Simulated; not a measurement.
# I(V) of Au(100) / 5 layers MgO / Au(100)

How much leaks through the barrier in Au(100) / 5 layers MgO / Au(100)?

Program: an electronic-structure code. Level of theory: plane-wave DFT, PBE+D3(BJ), PAW files; relaxation of a short slab with its lowest layers held; PAW set soft_1, in the first sound run; inputs show where later runs differ. Results are calculated unless marked as measured.

## 1. Set-up

The cell holds 18 atoms: 8 Au, 5 O and 5 Mg. Cell: a = 2.884 Å, b = 2.884 Å, c = 41.735 Å, α = 90.0°, β = 90.0°, γ = 90.0°. It derives from MgO and Au. Vacuum lies along c.

## 2. Relaxation of a short slab

The distances at the junction aren't known in advance. A short slab of four layers a side finds them cheaply; its lowest layers are held. D3(BJ) dispersion is added in case the barrier binds weakly; it also acts between the metal's atoms, where it tends to overbind.

Input file input.yaml:

```yaml
crystal:
  lattice:
    - [2.8837582304, 0.0, 0.0]
    - [0.0, 2.8837582304, 0.0]
    - [0.0, 0.0, 41.7350229112]
  atoms:
    - { symbol: Au, position: [0.5, 0.5, 0.1437641477] }
    - { symbol: Au, position: [0.0, 0.0, 0.1926229924] }
    - { symbol: Au, position: [0.5, 0.5, 0.241481837] }
    - { symbol: Au, position: [0.0, 0.0, 0.2903406816] }
    - { symbol: O, position: [0.0, 0.0, 0.3598266864] }
    - { symbol: Mg, position: [0.5, 0.5, 0.3598266864] }
    - { symbol: O, position: [0.5, 0.5, 0.4119428247] }
    - { symbol: Mg, position: [0.0, 0.0, 0.4119428247] }
    - { symbol: O, position: [0.0, 0.0, 0.4640589631] }
    - { symbol: Mg, position: [0.5, 0.5, 0.4640589631] }
    - { symbol: O, position: [0.5, 0.5, 0.5161751014] }
    - { symbol: Mg, position: [0.0, 0.0, 0.5161751014] }
    - { symbol: O, position: [0.0, 0.0, 0.5682912397] }
    - { symbol: Mg, position: [0.5, 0.5, 0.5682912397] }
    - { symbol: Au, position: [0.0, 0.0, 0.6377772445] }
    - { symbol: Au, position: [0.5, 0.5, 0.6866360891] }
    - { symbol: Au, position: [0.0, 0.0, 0.7354949338] }
    - { symbol: Au, position: [0.5, 0.5, 0.7843537784] }
kpoints:
  mp_grid: { grid: [9, 9, 1] }
hamiltonian:
  xc: pbe
  dispersion: d3bj
  pseudopotentials: { kind: paw, paw: { folder: soft_1 } }
scf:
  occupations: { method: fermi_dirac, width: 0.1 }
relax:
  f_tol: 0.03
  max_steps: 80
  constraints: [{ sites: [0, 1] }]
output:
  write_potential: true
  write_density: true
  volumetric_format: npy
```

On the command line:

```
$ dft run input.yaml --threads 8 --pin off --max-ram 15360MiB --backend cpu --events-out ev --progress --plain --runs-dir out
```

Numbers of over 12 decimals in the logs are rounded to 6 here.

Output:

```text
Warning: crystal.symmetry: narrowed to the stabiliser of the relax constraints — unitary ops 16 → 8; lowered at sites 0, 1, 16, 17 (the operations that carried what is held of a site onto what its image site leaves free; the constrained walk keeps no symmetry that its constraints do not admit)
Engine: dft, aarch64-unknown-linux-gnu
Pseudopotentials: kind: paw
Pseudopotential: Au, paw, valence charge 19, recommended cutoff 420 eV (normal), soft_1/Au.paw
Pseudopotential: O, paw, valence charge 6, recommended cutoff 420 eV (normal), soft_1/O.paw
Pseudopotential: Mg, paw, valence charge 10, recommended cutoff 420 eV (normal), soft_1/Mg.paw
Functional definition: PBE
  parameter kappa = 0.804
  parameter beta = 0.066725
  exchange = pbe_x(kappa = kappa, mu = beta*pi^2/3)
  correlation = pbe_c(beta = beta)
Crystal: 18 atoms, lattice volume = 347.071 Å³
Basis set: ecut = 420 eV, 6751 PW (Γ), exchange–correlation on 40×40×576 points (8 copies of the dense FFT grid, shifted against one another)
Bands: 140, of which v1, the nominal top of the filled ones, is band 116 counted from 1 (115 counted from 0)
Symmetry: 8 space group operations
k-points: 15 of 81
Non-local potential: Au, projectors of the file, l = 0: 3, l = 1: 2, l = 2: 2, l = 3: 1
Non-local potential: O, projectors of the file, l = 0: 2, l = 1: 2, l = 2: 1
Non-local potential: Mg, projectors of the file, l = 0: 3, l = 1: 2, l = 2: 1
PAW form: soft (Blöchl's): semilocal exchange-correlation on the pseudo side does not see the compensation charge
PAW one-centre angular grid: Au, 590 points (default); XC on 64 Gauss nodes
PAW one-centre angular grid: O, 110 points (default); XC on 64 Gauss nodes
PAW one-centre angular grid: Mg, 110 points (default); XC on 64 Gauss nodes
Initial density: superposition of atomic densities (neutral atoms: chi_scale 0, normalization atom)
Initial wavefunctions: pseudopotential atomic-orbital guess
Functional: x = pbe(κ = 0.804, μ = 0.219515), c = pbe(β = 0.066725)
SCF iter   1: F=—  HF=-117697.215727 eV  |F-HF|=—  |Δ(HF+E_count)|=         —  Δρ=1.05e-1  dr2=6.98e1  ethr=3.10e-3  ⟨swp⟩=8.0  Hψ=9059  notcnv=0  defer=38
preconditioner: auto → LDOS  [metal: Δε(μ)=0.020 eV  Ē_g=11.013 eV  σ=0.100 eV  W_gap=0.05  n_scr=100 (ndim 8)  ℏωp=22.6 eV  f_vac=0.291  D(μ)=4.69/eV (n_scr^D=20)  β→1.0]
SCF iter   2: F=—  HF=-117693.922283 eV  |F-HF|=—  |Δ(HF+E_count)|=    3.29e0  Δρ=1.03e-1  dr2=3.23e1  ethr=3.10e-3  ⟨swp⟩=4.1  Hψ=5382  notcnv=0  defer=169
SCF iter   3: F=—  HF=-117685.449140 eV  |F-HF|=—  |Δ(HF+E_count)|=    8.47e0  Δρ=2.20e-2  dr2=2.89e0  ethr=3.10e-3  ⟨swp⟩=3.2  Hψ=4238  notcnv=0  defer=201
SCF iter   4: F=—  HF=-117685.111926 eV  |F-HF|=—  |Δ(HF+E_count)|=   3.37e-1  Δρ=1.21e-2  dr2=7.23e-1  ethr=1.25e-3  ⟨swp⟩=2.2  Hψ=3495  notcnv=0  defer=205
SCF iter   5: F=—  HF=-117684.959867 eV  |F-HF|=—  |Δ(HF+E_count)|=   1.52e-1  Δρ=2.52e-3  dr2=7.24e-2  ethr=3.11e-4  ⟨swp⟩=2.5  Hψ=3110  notcnv=0  defer=206
SCF iter   6: F=—  HF=-117684.953329 eV  |F-HF|=—  |Δ(HF+E_count)|=   6.54e-3  Δρ=2.19e-3  dr2=1.33e-2  ethr=3.12e-5  ⟨swp⟩=2.4  Hψ=3313  notcnv=0  defer=208
SCF iter   7: F=—  HF=-117684.951545 eV  |F-HF|=—  |Δ(HF+E_count)|=   1.78e-3  Δρ=6.11e-4  dr2=3.30e-3  ethr=5.73e-6  ⟨swp⟩=2.6  Hψ=3122  notcnv=0  defer=204
SCF iter   8: F=—  HF=-117684.951073 eV  |F-HF|=—  |Δ(HF+E_count)|=   4.72e-4  Δρ=1.86e-4  dr2=1.66e-4  ethr=1.42e-6  ⟨swp⟩=2.3  Hψ=2898  notcnv=0  defer=204
SCF iter   9: F=-117684.951067 eV  HF=-117684.951067 eV  |F-HF|=2.55e-7  |Δ(HF+E_count)|=   6.56e-6  Δρ=6.27e-5  dr2=1.80e-5  ethr=9.70e-9  ⟨swp⟩=11.5  Hψ=19057  notcnv=0
SCF 1 converged in 9 iterations: F = -117684.951067 eV  dr2 = 1.80e-5
  greatest PAW one-centre occupation: 1.000 electrons in one spin orbital (limit 2), on the Au atom at site 2 (counted from 0), in its partial waves of l = 0
relax step   1: F+E_penalty+E_count = -117684.95106682 eV  Δ(F+E_penalty+E_count) = +0.000e0 eV  max|allowed force component| = 3.726e-1 eV/Å  Δτ_max = 0.0000 Å  (9 SCF iters, dr2 threshold 2.25e-5 eV, accepted)
Initial density: handed on by an earlier stage of this run
Initial wavefunctions: those handed on with the density
iter 1 solved again at ethr=1.69e-4 eV; its pass at ethr=3.10e-3 eV (dr2=3.92e-1 eV) is discarded
SCF iter   1: F=—  HF=-117685.059127 eV  |F-HF|=—  |Δ(HF+E_count)|=         —  Δρ=6.04e-3  dr2=4.13e-1  ethr=1.69e-4  ⟨swp⟩=1.6  Hψ=7614  notcnv=0  defer=186
preconditioner: auto → LDOS  [metal: Δε(μ)=0.066 eV  Ē_g=11.150 eV  σ=0.100 eV  W_gap=0.16  n_scr=100 (ndim 8)  ℏωp=22.6 eV  f_vac=0.288  D(μ)=2.81/eV (n_scr^D=16)  β→1.0]
SCF iter   2: F=—  HF=-117685.050970 eV  |F-HF|=—  |Δ(HF+E_count)|=   8.16e-3  Δρ=4.36e-3  dr2=1.69e-1  ethr=1.69e-4  ⟨swp⟩=2.2  Hψ=3416  notcnv=0  defer=186
SCF iter   3: F=—  HF=-117685.016613 eV  |F-HF|=—  |Δ(HF+E_count)|=   3.44e-2  Δρ=1.39e-3  dr2=1.60e-2  ethr=7.30e-5  ⟨swp⟩=2.4  Hψ=3919  notcnv=0  defer=189
SCF iter   4: F=—  HF=-117685.013235 eV  |F-HF|=—  |Δ(HF+E_count)|=   3.38e-3  Δρ=2.97e-4  dr2=4.37e-4  ethr=6.91e-6  ⟨swp⟩=3.0  Hψ=3266  notcnv=0  defer=189
SCF iter   5: F=—  HF=-117685.013561 eV  |F-HF|=—  |Δ(HF+E_count)|=   3.26e-4  Δρ=8.27e-5  dr2=3.39e-5  ethr=1.88e-7  ⟨swp⟩=2.4  Hψ=3249  notcnv=0  defer=189
SCF iter   6: F=—  HF=-117685.013572 eV  |F-HF|=—  |Δ(HF+E_count)|=   1.16e-5  Δρ=4.09e-5  dr2=9.55e-6  ethr=3.74e-9  ⟨swp⟩=12.7  Hψ=19944  notcnv=0
SCF iter   7: F=-117685.013574 eV  HF=-117685.013575 eV  |F-HF|=8.84e-7  |Δ(HF+E_count)|=   2.65e-6  Δρ=1.54e-5  dr2=1.42e-6  ethr=3.74e-9  ⟨swp⟩=11.7  Hψ=18276  notcnv=0
SCF 2 converged in 7 iterations: F = -117685.013574 eV  dr2 = 1.42e-6
relax step   2: F+E_penalty+E_count = -117685.01357419 eV  Δ(F+E_penalty+E_count) = -6.251e-2 eV  max|allowed force component| = 2.328e-1 eV/Å  Δτ_max = 0.1948 Å  (7 SCF iters, dr2 threshold 8.68e-6 eV, accepted)
SCF iter   1: F=—  HF=-117685.107457 eV  |F-HF|=—  |Δ(HF+E_count)|=         —  Δρ=6.86e-3  dr2=3.58e-1  ethr=2.11e-3  ⟨swp⟩=5.7  Hψ=5213  notcnv=0  defer=168
preconditioner: auto → LDOS  [metal: Δε(μ)=0.069 eV  Ē_g=11.181 eV  σ=0.100 eV  W_gap=0.17  n_scr=100 (ndim 8)  ℏωp=22.6 eV  f_vac=0.292  D(μ)=2.91/eV (n_scr^D=16)  β→1.0]
SCF iter   2: F=—  HF=-117685.096149 eV  |F-HF|=—  |Δ(HF+E_count)|=   1.13e-2  Δρ=5.34e-3  dr2=1.97e-1  ethr=1.54e-4  ⟨swp⟩=2.7  Hψ=4082  notcnv=0  defer=197
SCF iter   3: F=—  HF=-117685.052456 eV  |F-HF|=—  |Δ(HF+E_count)|=   4.37e-2  Δρ=1.49e-3  dr2=1.02e-2  ethr=8.48e-5  ⟨swp⟩=2.3  Hψ=3334  notcnv=0  defer=197
SCF iter   4: F=—  HF=-117685.049957 eV  |F-HF|=—  |Δ(HF+E_count)|=   2.50e-3  Δρ=2.63e-4  dr2=6.30e-4  ethr=4.38e-6  ⟨swp⟩=3.0  Hψ=3988  notcnv=0  defer=197
SCF iter   5: F=—  HF=-117685.050349 eV  |F-HF|=—  |Δ(HF+E_count)|=   3.92e-4  Δρ=8.84e-5  dr2=1.15e-4  ethr=2.72e-7  ⟨swp⟩=2.0  Hψ=2990  notcnv=0  defer=197
SCF iter   6: F=—  HF=-117685.050346 eV  |F-HF|=—  |Δ(HF+E_count)|=   3.35e-6  Δρ=3.79e-5  dr2=1.39e-5  ethr=4.96e-8  ⟨swp⟩=2.0  Hψ=2900  notcnv=0  defer=197
SCF iter   7: F=-117685.050345 eV  HF=-117685.050345 eV  |F-HF|=1.77e-7  |Δ(HF+E_count)|=   4.94e-7  Δρ=1.32e-5  dr2=6.34e-7  ethr=1.46e-9  ⟨swp⟩=12.2  Hψ=18987  notcnv=0
SCF 3 converged in 7 iterations: F = -117685.050345 eV  dr2 = 6.34e-7
relax step   3: F+E_penalty+E_count = -117685.05034499 eV  Δ(F+E_penalty+E_count) = -3.677e-2 eV  max|allowed force component| = 9.258e-2 eV/Å  Δτ_max = 0.1945 Å  (7 SCF iters, dr2 threshold 3.39e-6 eV, accepted)
[...]
relax step   4: F+E_penalty+E_count = -117685.06862301 eV  Δ(F+E_penalty+E_count) = -1.828e-2 eV  max|allowed force component| = 5.549e-2 eV/Å  Δτ_max = 0.1904 Å  (8 SCF iters, dr2 threshold 1.36e-6 eV, accepted)
[...]
relax step   5: F+E_penalty+E_count = -117685.07781778 eV  Δ(F+E_penalty+E_count) = -9.195e-3 eV  max|allowed force component| = 5.970e-2 eV/Å  Δτ_max = 0.1804 Å  (10 SCF iters, accepted)
[...]
relax step   6: F+E_penalty+E_count = -117685.07882905 eV  Δ(F+E_penalty+E_count) = -1.011e-3 eV  max|allowed force component| = 2.365e-2 eV/Å  Δτ_max = 0.0394 Å  (7 SCF iters, dr2 threshold 1.28e-6 eV, accepted)
iter 1 solved again at ethr=1.63e-10 eV; its pass at ethr=3.10e-3 eV (dr2=3.78e-7 eV) is discarded
SCF iter   1: F=—  HF=-117685.078893 eV  |F-HF|=—  |Δ(HF+E_count)|=         —  Δρ=8.40e-6  dr2=3.77e-7  ethr=1.63e-10  ⟨swp⟩=2.0  Hψ=6392  notcnv=0  defer=201
preconditioner: auto → LDOS  [metal: Δε(μ)=0.069 eV  Ē_g=11.284 eV  σ=0.100 eV  W_gap=0.17  n_scr=100 (ndim 8)  ℏωp=22.6 eV  f_vac=0.302  D(μ)=3.09/eV (n_scr^D=16)  β→1.0]
SCF iter   2: F=—  HF=-117685.078829 eV  |F-HF|=—  |Δ(HF+E_count)|=   6.35e-5  Δρ=1.27e-5  dr2=5.57e-7  ethr=1.63e-10  ⟨swp⟩=3.2  Hψ=5055  notcnv=0  defer=201
SCF iter   3: F=-117685.078829 eV  HF=-117685.078829 eV  |F-HF|=1.67e-8  |Δ(HF+E_count)|=   4.88e-8  Δρ=4.79e-6  dr2=4.14e-8  ethr=4.31e-11  ⟨swp⟩=9.0  Hψ=15110  notcnv=0
SCF 7 converged in 3 iterations: F = -117685.078829 eV  dr2 = 4.14e-8
relax step   7: F+E_penalty+E_count = -117685.07882920 eV  Δ(F+E_penalty+E_count) = -1.551e-7 eV  max|allowed force component| = 2.357e-2 eV/Å  Δτ_max = 0.0000 Å  (3 SCF iters, accepted)
NSCF: frozen V_eff on 15 k-points
the band table was solved once a step of the walk had ended and its energy, with any forces and stress, was formed, with the checks that follow a solve (10530 applications of the Hamiltonian). They found nothing against the state; the energy, forces and stress were not computed again (output.eigenvalues in the input reference)
WARN: The output density's exchange-correlation potential varies sharply where the density is thin. Do not read a vacuum level from v_tot or v_xc, or from such a field of the output density. On a cell that repeats whose density bears no net charge and no dipole along the vacuum's axis use v_es (v_loc + v_h of the components); under efield.dipole_correction with no amplitude use v_es + v_field, which holds any externa [...]
SCF converged after 3 iterations
Free energy (F): -117685.078829 eV
Harris-Foulkes:  -117685.078829 eV  (|F-HF|=1.67e-8)
Internal energy: -117684.984328 eV  (E = F + TS)
E sigma→0 (E₀):  -117685.031579 eV
Entropy (-TS):   -0.094501 eV (-5.250 meV/atom)
Fermi energy:    8.965594 eV
--- Per-component energies (eV) ---
  E_band       = -4918.386084
  E_kinetic    = 5844.370692
  E_local      = -380114.129082  (includes V_loc(G=0)·N_el)
  E_nonlocal   = 2020.469859
  E_hartree    = 186832.469723
  E_xc         = -2223.725139
  E_vxc        = -2733.685104  (∫ρ·V_xc dr)
  E_paw        = -80170.929791  (= ΣΔE_a)
  E_vpaw       = -3600.352480  (= ΣTr[D̂ρ^β])
  E_aug_tail   = 0.017099  (compensation charges beyond the density's cutoff)
  E_ewald      = 150133.779384
  E_disp       = -7.307074  (pairwise vdW)
  E_smearing   = -0.094501  (= −TS)
  E_closure    = -0.000000  (closes the sum)
  Σ components = -117685.078829   (vs F -117685.078829, Δ=0.00e0)
--- Forces (eV/Å), atoms counted from 1 ---
  atom   1  Au    -0.00000000     0.00000000    -0.13219898
  atom   2  Au     0.00000000     0.00000000     0.13420065
  atom   3  Au    -0.00000000     0.00000000    -0.00016671
  atom   4  Au     0.00000000     0.00000000     0.00496984
  atom   5  O     -0.00000000     0.00000000    -0.02357030
  atom   6  Mg     0.00000000     0.00000000     0.01698678
  atom   7  O     -0.00000000     0.00000000    -0.00832911
  atom   8  Mg    -0.00000000     0.00000000     0.00696206
  atom   9  O      0.00000000     0.00000000    -0.00423331
  atom  10  Mg     0.00000000     0.00000000     0.00417140
  atom  11  O     -0.00000000     0.00000000    -0.00711998
  atom  12  Mg    -0.00000000     0.00000000     0.00814795
  atom  13  O      0.00000000     0.00000000     0.00441053
  atom  14  Mg     0.00000000     0.00000000    -0.01086274
  atom  15  Au     0.00000000     0.00000000    -0.00327892
  atom  16  Au     0.00000000     0.00000000     0.00163605
  atom  17  Au    -0.00000000     0.00000000     0.00110290
  atom  18  Au     0.00000000     0.00000000     0.00729355
  max |Σ_I F_I| component: 1.22e-4 eV/Å
--- Band table (eV; the first three rows and the last of 15) ---
  k-point 0: bands = [... 112 lower, 7.1817, 7.1944, 7.2567, 7.2567, 7.2615, 7.2615, 8.8396, 8.9160, ... 20 higher]
  k-point 1: bands = [... 112 lower, 7.0641, 7.0788, 7.2998, 7.3018, 7.4488, 7.4759, 9.2744, 9.3044, ... 20 higher]
  k-point 2: bands = [... 112 lower, 7.0690, 7.0776, 7.2424, 7.2440, 7.9769, 7.9891, 10.1598, 10.1607, ... 20 higher]
  k-point 14: bands = [... 112 lower, 10.1556, 10.1674, 11.6280, 11.6398, 11.9723, 11.9860, 13.4229, 13.4265, ... 20 higher]
--- Relaxed structure (7 steps of the walk, 7 accepted, 0 SCFs on fresh bases) ---
  F+E_penalty+E_count = -117685.07882920 eV   max|allowed force component| = 2.357e-2 eV/Å
  atoms:
    - { symbol: Au, position: [0.5, 0.5, 0.143764] }
    - { symbol: Au, position: [0.0, 0.0, 0.192623] }
    - { symbol: Au, position: [0.5, 0.5, 0.242421] }
    - { symbol: Au, position: [0, 0.0, 0.291798] }
    - { symbol: O, position: [0, 0.0, 0.354858] }
    - { symbol: Mg, position: [0.5, 0.5, 0.353462] }
    - { symbol: O, position: [0.5, 0.5, 0.405893] }
    - { symbol: Mg, position: [0, 0.0, 0.405989] }
    - { symbol: O, position: [0, 0.0, 0.457402] }
    - { symbol: Mg, position: [0.5, 0.5, 0.457345] }
    - { symbol: O, position: [0.5, 0.5, 0.508922] }
    - { symbol: Mg, position: [0, 0.0, 0.508693] }
    - { symbol: O, position: [0, 0.0, 0.559932] }
    - { symbol: Mg, position: [0.5, 0.5, 0.561206] }
    - { symbol: Au, position: [0, 0.0, 0.622687] }
    - { symbol: Au, position: [0.5, 0.5, 0.672004] }
    - { symbol: Au, position: [0, 0.0, 0.721728] }
    - { symbol: Au, position: [0.5, 0.5, 0.771283] }
```

Elapsed: 73 s, on 8 threads of Arm Neoverse V2, shared host; peak memory 2.3 GiB.

The steps of the relaxation:

| step | energy less that of the first step (eV) | largest force component (eV/Å) |
| --- | --- | --- |
| 1 | 0.0000 | 0.3726 |
| 2 | -0.0625 | 0.2328 |
| 3 | -0.0993 | 0.0926 |
| 4 | -0.1176 | 0.0555 |
| 5 | -0.1268 | 0.0597 |
| 6 | -0.1278 | 0.0236 |
| 7 | -0.1278 | 0.0236 |

The atoms that moved most (Å):

| atom | dx | dy | dz | length |
| --- | --- | --- | --- | --- |
| Au15 | 0.000 | 0.000 | -0.630 | 0.630 |
| Au16 | 0.000 | 0.000 | -0.611 | 0.611 |
| Au17 | 0.000 | 0.000 | -0.575 | 0.575 |
| Au18 | 0.000 | 0.000 | -0.546 | 0.546 |
| O13 | 0.000 | 0.000 | -0.349 | 0.349 |
| Mg12 | 0.000 | 0.000 | -0.312 | 0.312 |
| O11 | 0.000 | 0.000 | -0.303 | 0.303 |
| Mg14 | 0.000 | 0.000 | -0.296 | 0.296 |

The relaxed structure:

```cif
data_structure
_symmetry_space_group_name_H-M 'P 1'
_symmetry_Int_Tables_number 1
_cell_length_a 2.8838
_cell_length_b 2.8838
_cell_length_c 41.7350
_cell_angle_alpha 90.000
_cell_angle_beta 90.000
_cell_angle_gamma 90.000
_cell_volume 347.07
loop_
_atom_site_label
_atom_site_type_symbol
_atom_site_fract_x
_atom_site_fract_y
_atom_site_fract_z
_atom_site_occupancy
Au1 Au 0.50000 0.50000 0.14376 1
Au2 Au 0.00000 0.00000 0.19262 1
Au3 Au 0.50000 0.50000 0.24242 1
Au4 Au 0.00000 0.00000 0.29180 1
O5 O 0.00000 0.00000 0.35486 1
Mg6 Mg 0.50000 0.50000 0.35346 1
O7 O 0.50000 0.50000 0.40589 1
Mg8 Mg 0.00000 0.00000 0.40599 1
O9 O 0.00000 0.00000 0.45740 1
Mg10 Mg 0.50000 0.50000 0.45735 1
O11 O 0.50000 0.50000 0.50892 1
Mg12 Mg 0.00000 0.00000 0.50869 1
O13 O 0.00000 0.00000 0.55993 1
Mg14 Mg 0.50000 0.50000 0.56121 1
Au15 Au 0.00000 0.00000 0.62269 1
Au16 Au 0.50000 0.50000 0.67200 1
Au17 Au 0.00000 0.00000 0.72173 1
Au18 Au 0.50000 0.50000 0.77128 1
```

This step gave:

- free energy: -117685.0788 eV
- energy at zero smearing: -117685.0316 eV
- Fermi energy: 8.966 eV

The largest force component on a free atom ends at 0.024 eV/Å, under the tolerance of 0.03, after 7 steps.

(Continued in part 2 of 2.)

[Logs are printed without paths, hosts, clocks, repeated set-up lines and the standing remarks that a program may print on its own settings, such as how far it seeks lower states.]

[Hosts, paths, dates, database ids (printed as entryN), source tags and the programs' standing remarks are cut or masked in the printed files.]
